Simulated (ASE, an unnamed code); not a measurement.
# Localised basis functions on wurtzite SiC, size series (72 atoms)

Aim: test how closely localised support functions follow the reference on wurtzite SiC, size series (72 atoms), and at what cost. A setting counts as converged where the r.m.s. difference of forces stays under 1 % of the r.m.s. force.

Program: the unnamed code. Level of theory: Kohn-Sham DFT, LDA, PAW (set soft_2), plane waves. Results are calculated unless marked as measured.

## (1) Starting point

The cell holds 72 atoms: 36 Si and 36 C. Cell: a = 9.228 Å, b = 9.228 Å, c = 10.096 Å, α = 90.0°, β = 90.0°, γ = 120.0°. It derives from SiC (wurtzite), repeated 3×3×2. Wurtzite SiC (a = 3.076 Å, c = 5.048 Å), 3 x 3 x 2 conventional cells; ideal positions.

Limits known from the start: Sampling is at Γ alone, for a cell whose shortest periodic width is 8 Å.

## (2) Plane-wave single point

The first run fixes the reference, at a cutoff of 420 eV.

Input file input.yaml:

```yaml
crystal:
  lattice:
    - [9.228, 0.0, 0.0]
    - [-4.614, 7.99168, 0.0]
    - [0.0, 0.0, 10.096]
  atoms:
    - { symbol: Si, position: [0.0, 0.0, 0.0] }
    - { symbol: C, position: [0.11111, 0.22222, 0.0625] }
    - { symbol: Si, position: [0.11111, 0.22222, 0.25] }
    - { symbol: C, position: [0.0, 0.0, 0.3125] }
    - { symbol: Si, position: [0.0, 0.0, 0.5] }
    - { symbol: C, position: [0.11111, 0.22222, 0.5625] }
    - { symbol: Si, position: [0.11111, 0.22222, 0.75] }
    - { symbol: C, position: [0.0, 0.0, 0.8125] }
    - { symbol: Si, position: [0.0, 0.33333, 0.0] }
    - { symbol: C, position: [0.11111, 0.55556, 0.0625] }
    - { symbol: Si, position: [0.11111, 0.55556, 0.25] }
    - { symbol: C, position: [0.0, 0.33333, 0.3125] }
    - { symbol: Si, position: [0.0, 0.33333, 0.5] }
    - { symbol: C, position: [0.11111, 0.55556, 0.5625] }
    - { symbol: Si, position: [0.11111, 0.55556, 0.75] }
    - { symbol: C, position: [0.0, 0.33333, 0.8125] }
    - { symbol: Si, position: [0.0, 0.66667, 0.0] }
    - { symbol: C, position: [0.11111, 0.88889, 0.0625] }
    - { symbol: Si, position: [0.11111, 0.88889, 0.25] }
    - { symbol: C, position: [0.0, 0.66667, 0.3125] }
    - { symbol: Si, position: [0.0, 0.66667, 0.5] }
    - { symbol: C, position: [0.11111, 0.88889, 0.5625] }
    - { symbol: Si, position: [0.11111, 0.88889, 0.75] }
    - { symbol: C, position: [0.0, 0.66667, 0.8125] }
    - { symbol: Si, position: [0.33333, 0.0, 0.0] }
    - { symbol: C, position: [0.44444, 0.22222, 0.0625] }
    - { symbol: Si, position: [0.44444, 0.22222, 0.25] }
    - { symbol: C, position: [0.33333, 0.0, 0.3125] }
    - { symbol: Si, position: [0.33333, 0.0, 0.5] }
    - { symbol: C, position: [0.44444, 0.22222, 0.5625] }
    - { symbol: Si, position: [0.44444, 0.22222, 0.75] }
    - { symbol: C, position: [0.33333, 0.0, 0.8125] }
    - { symbol: Si, position: [0.33333, 0.33333, 0.0] }
    - { symbol: C, position: [0.44444, 0.55556, 0.0625] }
    - { symbol: Si, position: [0.44444, 0.55556, 0.25] }
    - { symbol: C, position: [0.33333, 0.33333, 0.3125] }
    - { symbol: Si, position: [0.33333, 0.33333, 0.5] }
    - { symbol: C, position: [0.44444, 0.55556, 0.5625] }
    - { symbol: Si, position: [0.44444, 0.55556, 0.75] }
    - { symbol: C, position: [0.33333, 0.33333, 0.8125] }
    - { symbol: Si, position: [0.33333, 0.66667, 0.0] }
    - { symbol: C, position: [0.44444, 0.88889, 0.0625] }
    - { symbol: Si, position: [0.44444, 0.88889, 0.25] }
    - { symbol: C, position: [0.33333, 0.66667, 0.3125] }
    - { symbol: Si, position: [0.33333, 0.66667, 0.5] }
    - { symbol: C, position: [0.44444, 0.88889, 0.5625] }
    - { symbol: Si, position: [0.44444, 0.88889, 0.75] }
    - { symbol: C, position: [0.33333, 0.66667, 0.8125] }
    - { symbol: Si, position: [0.66667, 0.0, 0.0] }
    - { symbol: C, position: [0.77778, 0.22222, 0.0625] }
    - { symbol: Si, position: [0.77778, 0.22222, 0.25] }
    - { symbol: C, position: [0.66667, 0.0, 0.3125] }
    - { symbol: Si, position: [0.66667, 0.0, 0.5] }
    - { symbol: C, position: [0.77778, 0.22222, 0.5625] }
    - { symbol: Si, position: [0.77778, 0.22222, 0.75] }
    - { symbol: C, position: [0.66667, 0.0, 0.8125] }
    - { symbol: Si, position: [0.66667, 0.33333, 0.0] }
    - { symbol: C, position: [0.77778, 0.55556, 0.0625] }
    - { symbol: Si, position: [0.77778, 0.55556, 0.25] }
    - { symbol: C, position: [0.66667, 0.33333, 0.3125] }
    - { symbol: Si, position: [0.66667, 0.33333, 0.5] }
    - { symbol: C, position: [0.77778, 0.55556, 0.5625] }
    - { symbol: Si, position: [0.77778, 0.55556, 0.75] }
    - { symbol: C, position: [0.66667, 0.33333, 0.8125] }
    - { symbol: Si, position: [0.66667, 0.66667, 0.0] }
    - { symbol: C, position: [0.77778, 0.88889, 0.0625] }
    - { symbol: Si, position: [0.77778, 0.88889, 0.25] }
    - { symbol: C, position: [0.66667, 0.66667, 0.3125] }
    - { symbol: Si, position: [0.66667, 0.66667, 0.5] }
    - { symbol: C, position: [0.77778, 0.88889, 0.5625] }
    - { symbol: Si, position: [0.77778, 0.88889, 0.75] }
    - { symbol: C, position: [0.66667, 0.66667, 0.8125] }
kpoints:
  mp_grid: { grid: [1, 1, 1] }
hamiltonian:
  xc: lda
scf:
  occupations: { method: gaussian, width: 0.05 }
output:
  forces: true
  stress: true
  populations: true
  dos:
    method: { smearing: { sigma: 0.1 } }
    de: 0.1
    projected: { site_lists: { C: [C], Si: [Si] } }
  eigenvalues: true
```

Run with:

```console
dft run input.yaml --threads 32 --pin off --max-ram 92160MiB --backend cuda --events-out ev --progress --plain --runs-dir out --max-vram 78GiB
```

Log:

```text
Warning: the atoms were moved onto the symmetric positions of the space group found under crystal.symmetry.tolerance 1.0e-5 (fractional; no operation is sought that the atoms, as they stand in a round, miss by more than twice it, and no atom is moved by as much as it), and the run uses the moved positions. [...]
Engine: dft, aarch64-unknown-linux-gnu
Pseudopotentials: kind: paw
Pseudopotential: Si, paw, valence charge 4, recommended cutoff 420 eV (normal), Si.paw
Pseudopotential: C, paw, valence charge 4, recommended cutoff 420 eV (normal), C.paw
[...]
Crystal: 72 atoms, lattice volume = 744.552 Å³
Basis set: ecut = 420 eV, 14493 PW (Γ)
Bands: 216, of which v1, the nominal top of the filled ones, is band 144 counted from 1 (143 counted from 0)
Symmetry: 216 space group operations
Space group: P63mc (ITA 186), of the structure as read, at distance tolerance 9.1e-5 Å
k-points: 1
[... 7 lines on functional and potentials left out ...]
Initial density: superposition of atomic densities (neutral atoms: chi_scale 0, normalization atom), corrected by the library's trained network
Initial wavefunctions: pseudopotential atomic-orbital guess
[...]
Functional: x = slater, c = lda
SCF iter   1: F=—  HF=-30669.707732 eV  |F-HF|=—  |Δ(HF+E_count)|=         —  Δρ=7.22e-3  dr2=1.79e-1  ethr=1.77e-3  ⟨swp⟩=6.0  Hψ=952  notcnv=0  defer=9
preconditioner: auto → Resta (q_TF=auto, 2.329 Å⁻¹)  ε∞=5.0  [insulator: Δε(μ)=2.050 eV  Ē_g=11.500 eV  σ=0.050 eV  W_gap=1.00  n_scr=156 (ndim 8)  ℏωp=23.1 eV  f_vac=0.000  D(μ)=0.00/eV (n_scr^D=0)  ε∞_Penn≈5.0]
SCF iter   2: F=—  HF=-30669.664508 eV  |F-HF|=—  |Δ(HF+E_count)|=   4.32e-2  Δρ=3.84e-3  dr2=5.06e-2  ethr=6.21e-5  ⟨swp⟩=2.0  Hψ=255  notcnv=0  defer=35
SCF iter   3: F=—  HF=-30669.646139 eV  |F-HF|=—  |Δ(HF+E_count)|=   1.84e-2  Δρ=2.98e-4  dr2=6.86e-4  ethr=1.76e-5  ⟨swp⟩=3.0  Hψ=298  notcnv=0  defer=35
SCF iter   4: F=—  HF=-30669.645565 eV  |F-HF|=—  |Δ(HF+E_count)|=   5.74e-4  Δρ=9.54e-5  dr2=4.32e-5  ethr=2.38e-7  ⟨swp⟩=2.0  Hψ=294  notcnv=0  defer=35
SCF iter   5: F=—  HF=-30669.646527 eV  |F-HF|=—  |Δ(HF+E_count)|=   9.61e-4  Δρ=1.39e-5  dr2=8.86e-7  ethr=1.50e-8  ⟨swp⟩=3.0  Hψ=300  notcnv=0  defer=35
SCF iter   6: F=-30669.646526 eV  HF=-30669.646526 eV  |F-HF|=3.93e-10  |Δ(HF+E_count)|=   8.33e-8  Δρ=2.68e-6  dr2=4.10e-8  ethr=3.47e-11  ⟨swp⟩=13.0  Hψ=1103  notcnv=0
SCF 1 converged in 6 iterations: F = -30669.646526 eV  dr2 = 4.10e-8
  greatest PAW one-centre occupation: 0.629 electrons in one spin orbital (limit 2), on the C atom at site 71 (counted from 0), in its partial waves of l = 0
SCF converged after 6 iterations
Free energy (F): -30669.646526 eV
Harris-Foulkes:  -30669.646526 eV  (|F-HF|=3.93e-10)
Internal energy: -30669.646526 eV  (E = F + TS)
E sigma→0 (E₀):  -30669.646526 eV
Fermi energy:    10.520891 eV
--- Per-component energies (eV) ---
  E_band       = 1001.711481
  E_kinetic    = 4922.801319
  E_local      = -3885.649265  (includes V_loc(G=0)·N_el)
  E_nonlocal   = 1931.928590
  E_hartree    = 1177.734488
  E_xc         = -3770.772707
  E_vxc        = -3939.716808  (∫ρ·V_xc dr)
  E_paw        = -20811.714155  (= ΣΔE_a)
  E_vpaw       = -383.116585  (= ΣTr[D̂ρ^β])
  E_aug_tail   = 0.000537  (compensation charges beyond the density's cutoff)
  E_ewald      = -10239.273209
  E_core_change = 5.297876  (= ΣΔE_core)
  E_smearing   = -0.000000  (= −TS)
  E_closure    = 0.000000  (closes the sum)
  Σ components = -30669.646526   (vs F -30669.646526, Δ=0.00e0)
--- Forces (eV/Å), atoms counted from 1 ---
[... 72 lines of forces left out ...]
  max |Σ_I F_I| component: 3.48e-4 eV/Å
--- Stress (GPa, compression-positive) ---
       -2.554072      -0.000000       0.000000
       -0.000000      -2.554072      -0.000000
        0.000000      -0.000000      -5.316350
  P = ⅓ Tr σ = -3.4748 GPa (-34.748 kbar)
--- Band table (eV) ---
[... left out ...]
--- Löwdin populations: 72 sites ---
  site symbol       q [e]
[... 72 lines, one an atom, left out ...]
  spilling = 0.009896 (of n_electrons = 288.000000)
```

Elapsed: 1.2 s, on 1 × NVIDIA GB200 with 32 threads of Arm Neoverse V2, shared host; peak memory 1.1 GiB; 3 s of CPU time.

That memory is the host's. Forces of this run were stored rounded, and per-atom blocks of the log weren't kept.

The program notes that positions were snapped to a detected symmetry.

The run gave:

* free energy: -30669.6465 eV
* free energy per atom: -425.9673 eV/atom
* SCF cycles: 6
* pressure: -3.475 GPa
* r.m.s. force component: 0.1384 eV/Å
* longest force: 0.2397 eV/Å
* Fermi energy: 10.52 eV
* gap (highest filled to lowest empty level): 2.049 eV
* spilling of the projection: 0.009896

Length of the force by element:

```csv
element,coordination,atoms,mean length of the force (eV/Å),spread,least,most
C,all,36,0.240,0,0.240,0.240
Si,all,36,0.240,0,0.240,0.240
```

Löwdin charges by element (they lack the spilled electrons, 0.040 e an atom on average):

```csv
element,coordination,atoms,mean charge (e),spread,least,most
C,all,36,-0.991,0,-0.991,-0.991
Si,all,36,1.07,0,1.07,1.07
```

States in the cell by windows of 1 eV, zero at the Fermi level; some projections on atomic orbitals stand beside the total:

```csv
from (eV),to (eV),total,C p,Si p,Si s,C s
-14,-13,24.2,2.3,7.4,5.4,9.0
-13,-12,4.6,0.2,1.2,0.8,2.3
-12,-11,25.2,0.6,8.6,1.9,14.0
-11,-10,0.0,0.0,0.0,0.0,0.0
-10,-9,2.1,1.0,0.7,0.4,0.0
-9,-8,20.0,10.1,1.8,7.7,0.3
-8,-7,47.9,23.6,12.3,6.8,4.9
-7,-6,8.0,4.3,3.7,0.0,0.0
-6,-5,24.0,13.8,5.2,1.9,2.7
-5,-4,10.1,6.6,3.4,0.0,0.0
-4,-3,54.8,36.8,15.6,0.9,0.9
-3,-2,25.0,18.0,6.1,0.5,0.1
-2,-1,22.3,18.7,2.9,0.0,0.0
-1,0,1.8,1.7,0.0,0.0,0.0
0,1,1.1,0.2,0.6,0.0,0.0
1,2,2.9,0.6,1.6,0.0,0.0
2,3,35.9,2.5,16.0,5.2,6.8
3,4,20.5,3.0,7.7,1.7,3.3
4,5,13.5,2.8,5.0,1.5,1.4
```

Between -17 and -14 eV lie 18 more states.

Not all projections were asked for or kept, so they needn't add up to the total.

The levels nearest the highest filled one (over half full), pooled over k-points and spins:

```csv
level less the highest filled one (eV),occupation
-0.722,2
-0.722,2
-0.722,2
-0.160,2
0,2
0,2
2.05,0
2.05,0
3.18,0
3.18,0
3.18,0
3.18,0
```

Mean Löwdin charges: C -0.99, Si +1.07 e (they miss 0.99 % of the electrons, so they add up to more than the cell's charge).

## (3) Distances and neighbours

These statistics describe the geometry on which the runs were made.

Density 3.22 g/cm³, 10.34 Å³ an atom.

Pair distribution functions g(r), in bins of 0.1 Å:

```csv
r (Å),total,C-C,C-Si,Si-Si
1.75,0.00,0.00,0.00,0.00
1.85,9.36,0.00,18.70,0.00
1.95,0.00,0.00,0.00,0.00
2.05,0.00,0.00,0.00,0.00
2.15,0.00,0.00,0.00,0.00
2.25,0.00,0.00,0.00,0.00
2.35,0.00,0.00,0.00,0.00
2.45,0.00,0.00,0.00,0.00
2.55,0.00,0.00,0.00,0.00
2.65,0.00,0.00,0.00,0.00
2.75,0.00,0.00,0.00,0.00
2.85,0.00,0.00,0.00,0.00
2.95,0.00,0.00,0.00,0.00
3.05,10.40,20.90,0.00,20.90
3.15,0.82,0.00,1.63,0.00
3.25,0.00,0.00,0.00,0.00
3.35,0.00,0.00,0.00,0.00
3.45,0.00,0.00,0.00,0.00
3.55,0.00,0.00,0.00,0.00
3.65,5.64,0.00,11.30,0.00
3.75,0.00,0.00,0.00,0.00
3.85,0.00,0.00,0.00,0.00
3.95,0.00,0.00,0.00,0.00
4.05,0.00,0.00,0.00,0.00
4.15,0.00,0.00,0.00,0.00
4.25,0.00,0.00,0.00,0.00
4.35,2.58,5.16,0.00,5.16
4.45,2.52,0.00,5.04,0.00
4.55,0.00,0.00,0.00,0.00
4.65,0.00,0.00,0.00,0.00
4.75,3.29,0.00,6.59,0.00
4.85,0.00,0.00,0.00,0.00
4.95,0.00,0.00,0.00,0.00
5.05,0.65,1.30,0.00,1.30
5.15,0.00,0.00,0.00,0.00
5.25,0.00,0.00,0.00,0.00
5.35,5.22,10.40,0.00,10.40
5.45,0.00,0.00,0.00,0.00
5.55,0.00,0.00,0.00,0.00
5.65,2.30,0.00,4.60,0.00
5.75,0.00,0.00,0.00,0.00
5.85,0.00,0.00,0.00,0.00
5.95,3.50,5.63,1.38,5.63
6.05,0.00,0.00,0.00,0.00
```

Bonds by pair of elements; cutoffs follow the first minimum of g(r), held within bounds set by covalent radii, and pairs that aren't listed don't count as bonded:

```csv
pair A-B,cutoff (Å),bonds,mean length (Å),spread (Å),shortest (Å),B about A,A about B
C-Si,2.27,144,1.89,0.004,1.89,4,4
```

How many atoms have how many bonded neighbours:

```csv
element,mean,4
C,4,36
Si,4,36
```

Bond angles, per cent of each kind in bins of 5°:

```csv
angle (°),Si-C-Si,C-Si-C
105–110,100.0,100.0
```

Bond angles (no mean is given where the spread exceeds 20°):

```csv
angle,count,mean (°),spread (°)
Si-C-Si,216,110,0.1
C-Si-C,216,110,0.1
```

Rings of the network by King's shortest-path rule, up to 12 atoms, one path for each pair of neighbours; H, halogens, alkali and alkaline-earth atoms are left out, and the last column divides by all other atoms, bonded or not:

```csv
ring size (atoms),rings,per network atom
6,138,1.92
```

For some of the pairs, g(r) has its first main peak near 3.08 Å (C-C), 1.88 Å (C-Si) and 3.08 Å (Si-Si). Counting bonds as in the table, all C atoms have 4 and all Si atoms have 4 bonded neighbours. The Si-C-Si angle averages 110° with a spread of 0.1°. All rings counted have 6 atoms.

The surroundings of Si1, which bears the longest force, nearest first, numbered as they follow in the input and with coordinates relative to it.

```csv
atom,x,y,z,distance (Å),bonds,Löwdin charge (e),Fx,Fy,Fz (eV/Å)
Si1,0.00,0.00,0.00,0.00,4,1.07,0.000,0.000,0.240
C2,0.00,1.78,0.63,1.88,4,-0.99,0.000,0.000,-0.240
C66,-1.54,-0.89,0.63,1.88,4,-0.99,0.000,0.000,-0.240
C18,1.54,-0.89,0.63,1.88,4,-0.99,0.000,0.000,-0.240
C8,0.00,0.00,-1.89,1.89,4,-0.99,0.000,0.000,-0.240
Si9,-1.54,2.66,0.00,3.08,4,1.07,0.000,0.000,0.240
Si33,1.54,2.66,0.00,3.08,4,1.07,0.000,0.000,0.240
Si65,-1.54,-2.66,0.00,3.08,4,1.07,0.000,0.000,0.240
Si17,1.54,-2.66,0.00,3.08,4,1.07,0.000,0.000,0.240
Si25,3.08,0.00,0.00,3.08,4,1.07,0.000,0.000,0.240
Si49,-3.08,0.00,0.00,3.08,4,1.07,0.000,0.000,0.240
Si3,0.00,1.78,2.52,3.09,4,1.07,0.000,0.000,0.240
Si7,0.00,1.78,-2.52,3.09,4,1.07,0.000,0.000,0.240
Si67,-1.54,-0.89,2.52,3.09,4,1.07,0.000,0.000,0.240
Si71,-1.54,-0.89,-2.52,3.09,4,1.07,0.000,0.000,0.240
Si19,1.54,-0.89,2.52,3.09,4,1.07,0.000,0.000,0.240
Si23,1.54,-0.89,-2.52,3.09,4,1.07,0.000,0.000,0.240
C4,0.00,0.00,3.16,3.16,4,-0.99,0.000,0.000,-0.240
```

The column of bonds counts only the pairs C-Si within 2.27 Å; other neighbours, such as metal atoms beside each other in a compound, aren't counted, and periodic images can show an atom twice.

## (4) Support functions medium

The cell is solved in localised support functions. The level medium gives here a grid of 48×48×48 points and a radius of 3.44 Å.

This step: Kohn-Sham DFT, LDA, PAW (set soft_2), localised support functions (medium) (unnamed code).

input.yaml, the sections that differ from step 2:

```yaml
scf:
  occupations: { method: gaussian, width: 0.05 }
  eigensolver: { kind: { support_functions: { accuracy: medium } } }
  max_iter: 150
output:
  forces: true
  eigenvalues: true
# crystal, kpoints, hamiltonian: as in step 2
```

Log:

```text
Warning: scf.eigensolver.kind.support_functions: disabling space-group detection — the functions' gradient is summed over unrotated k-points, so no spatial operation reduces the k-mesh or symmetrises the density; time reversal is kept, so that k and −k are solved as one point where they differ and the mesh holds both, and exact exchange and, on two spinor components, a DFT+U term hold to it where the run has them: [...]
settings of this run that can trade accuracy for cost: scf.eigensolver.kind.support_functions [...]
[...]
device memory: the entry about to start is reckoned to put 2.4 GiB on a device that reports 141.6 GiB free (of which the cap on the GPU budget leaves the run 78.0 GiB)
GPU FFT provider: cuFFT
GPU libraries: cuBLAS 13.8.1, cuFFT 12.4.0, cuSOLVER 12.3.2
GPU matrix products: emulated (plane waves: as basis.precision tells), large ones in fixed point in workspaces of 1.00 GiB
Crystal: 72 atoms, lattice volume = 744.552 Å³
Basis set: ecut = 420 eV, 14493 PW (Γ)
Bands: 173, of which v1, the nominal top of the filled ones, is band 144 counted from 1 (143 counted from 0)
Symmetry: 1 space group operations
k-points: 1
[...]
GPU buffer pool allocated for 294912 grid points (all kernels)
Eigensolver: Support functions (medium, 48×48×48 points, laid for a spacing of at most 0.228497 Å, radius 3.441445 Å, 2 species' potentials softened for the grid, 2 wholly corrected for its errors in the mean over positions, 2 with the egg-box correction, energy correction by exact trace)
[...]
SCF iter   1: F=—  HF=-30704.182704 eV  |F-HF|=—  |Δ(HF+E_count)|=         —  Δρ=1.39e-1  dr2=1.76e2  ethr=1.00e-1
[...]
SCF iter   8: F=—  HF=-30669.844985 eV  |F-HF|=—  |Δ(HF+E_count)|=   1.84e-3  Δρ=3.65e-5  dr2=7.93e-6  ethr=1.21e-8  κ⁻¹=1.7e-7(r=6)
SCF iter   9: F=-30669.846014 eV  HF=-30669.846014 eV  |F-HF|=1.73e-7  |Δ(HF+E_count)|=   1.03e-3  Δρ=6.89e-6  dr2=2.87e-7  ethr=2.76e-9
SCF 1 converged in 9 iterations: F = -30669.852232 eV  dr2 = 2.87e-7
[...]
SCF converged after 9 iterations
Stability not checked: this state was not tested for a lower state beside it, because the mixer in use, unlike msr1, does not test its closes by its own steps (another_mixer; see scf.mixing.algorithm and scf.lower_state_search)
Free energy (F): -30669.852232 eV
[...]
Internal energy: -30669.852232 eV  (E = F + TS)
E sigma→0 (E₀):  -30669.852232 eV
Fermi energy:    10.520269 eV
[...]
Σ components = -30669.852232   (vs F -30669.852232, Δ=0.00e0)
--- Forces (eV/Å), atoms counted from 1 ---
[... 72 lines of forces left out ...]
  max |Σ_I F_I| component: 1.94e-2 eV/Å
--- Band table (eV) ---
[... left out ...]
```

It took 2.1 s on 1 × NVIDIA GB200 with 32 threads; peak memory 0.93 GiB; 8.1 s of CPU time.

That memory is the host's; the program planned up to 2.4 GiB on the GPU.

The program notes that the band table was not solved further than the SCF left it and it switched symmetry off.

Keys that differ from the reference: support_functions.accuracy = "medium" and scf.max_iter = 150.

Forces differ from the reference by 0.48 meV/Å r.m.s., 0.35 % of their size, within a tolerance of 1 %; the energy by -2.9 meV/atom. The two runs also began from different starting densities, which bears on cycles and time.

## (5) All settings compared

Differences are against the plane-wave reference (Kohn-Sham DFT, LDA, PAW (set soft_2), plane waves), whose r.m.s. force component is 0.138 eV/Å. Energies are set beside the reference only for runs with its functional, potentials and electron count. Times are for 1 × NVIDIA GB200 with 32 threads of Arm Neoverse V2, shared host. The reference's time includes the DOS and the stress, which some other runs skip.

```csv
run,"Δ force, r.m.s. (meV/Å)",share of r.m.s. force (%),Δ energy (meV/atom),Δ gap (eV),cycles,time,host memory (GiB)
reference,-,-,-,-,6,1.2 s,1.1
support functions medium,0.485,0.351,-2.86,4.0e-4,9,2.1 s,0.93
```

## (6) Summary of results

```yaml
free_energy_per_atom: -425.9673 eV/atom
density: 3.219 g/cm³
pressure: -3.475 GPa
r_m_s_force_component: 0.1384 eV/Å
spacing_of_highest_filled_and_lowest_empty_level: 2.049 eV
wall_time_of_the_2_dft_runs: 3.3 s
```

**Reading.** Against plane waves at 420 eV, the forces differ by 0.48 meV/Å (0.35 %) with support functions medium. At 72 atoms the run with support functions medium takes roughly 1.8 times the time of plane waves (whose run also made extra analyses, so the like-for-like ratio is larger), in 9 SCF cycles against 6. Differences between support functions and plane waves include what basis error the plane-wave run still has.

Between filled and empty levels lie 2.05 eV at Γ alone; the mesh holds the band edges only if they fold onto it, so the gap at this level can be narrower or closed, while local or semilocal functionals tend to narrow gaps against experiment. Counting bonds as in the table, all C atoms have 4 and all Si atoms have 4 bonded neighbours.

Caveats: The geometry was built by rule and isn't relaxed at this level: its force components are 0.14 eV/Å r.m.s. The pressure of -3.5 GPa says that the cell would shrink at this level of theory.

[Logs are printed without paths, hosts, clocks, repeated set-up lines and the standing remarks that a program may print on its own settings, such as how far it seeks lower states.]

[Hosts, paths, dates, database ids (printed as entryN), source tags and the programs' standing remarks are cut or masked in the printed files.]
